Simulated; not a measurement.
Records of electronic-structure calculations.

Simulated STM of 1T-HfO2 on Al(111). The cell holds 25 atoms: 16 Al, 6 O and 3 Hf. Cell: a = 5.612 Å, b = 5.612 Å, c = 29.533 Å, α = 90.0°, β = 90.0°, γ = 120.0°. Vacuum lies along c. The calculation used plane-wave DFT, PBE-D3(BJ), built-in PAW; Tersoff-Hamann images (and 1 further level or step), with cutoff 420 eV, 12×12×1 k-mesh, Fermi-Dirac occupations, smearing width 0.05 eV, surface 1T-HfO2 on Al(111), biases (-0.1, -0.5, -1, 0.1, 0.5, 1) V, heights (3, 5) Å in one of its runs. The work function is 3.83 eV, the filled states, sample bias -0.1 V, setpoint the mean density at 3 Å are corrugation 0.13 Å, highest over Hf and the filled states, sample bias -0.1 V, setpoint the mean density at 5 Å are corrugation 0.026 Å, highest over O. The filled states, sample bias -0.5 V, setpoint the mean density at 3 Å are corrugation 0.051 Å, highest over O, the filled states, sample bias -0.5 V, setpoint the mean density at 5 Å are corrugation 0.0083 Å, too flat to name a site and the filled states, sample bias -1 V, setpoint the mean density at 3 Å are corrugation 0.049 Å, highest over O. The filled states, sample bias -1 V, setpoint the mean density at 5 Å are corrugation 0.0069 Å, too flat to name a site, the empty states, sample bias +0.1 V, setpoint the mean density at 3 Å are corrugation 0.43 Å, highest over Hf and the empty states, sample bias +0.1 V, setpoint the mean density at 5 Å are corrugation 0.12 Å, highest over Hf. The empty states, sample bias +0.5 V, setpoint the mean density at 3 Å are corrugation 0.47 Å, highest over Hf, the empty states, sample bias +0.5 V, setpoint the mean density at 5 Å are corrugation 0.19 Å, highest over Hf and the empty states, sample bias +1 V, setpoint the mean density at 3 Å are corrugation 0.41 Å, highest over Hf. The empty states, sample bias +1 V, setpoint the mean density at 5 Å are corrugation 0.19 Å, highest over Hf. It took 4 runs, 6.1 min in all on 4 threads of Arm Neoverse V1, shared host (the runs of this entry). The bright spots lie over Hf or, by bias and height, over O in the filled states and over Hf in the empty states, with corrugations from 0.0069 to 0.47 Å. Between 3 and 5 Å the density falls as exp(−2κz) with κ from 1.06 to 1.28 Å⁻¹, so the current drops by a factor of 8.4 to 13 per ångström. The program's warnings: xc potential rough in thin density. Windows of 0.1 eV or less hold few states of the mesh, so their images are sensitive to sampling. The metal is strained in the plane to fit the layer, and one registry was run. Spin-orbit coupling is left out, which matters for the bands of elements this heavy.

[Hosts, paths, dates, database ids (printed as entryN), source tags and the programs' standing remarks are cut or masked in the printed files.]
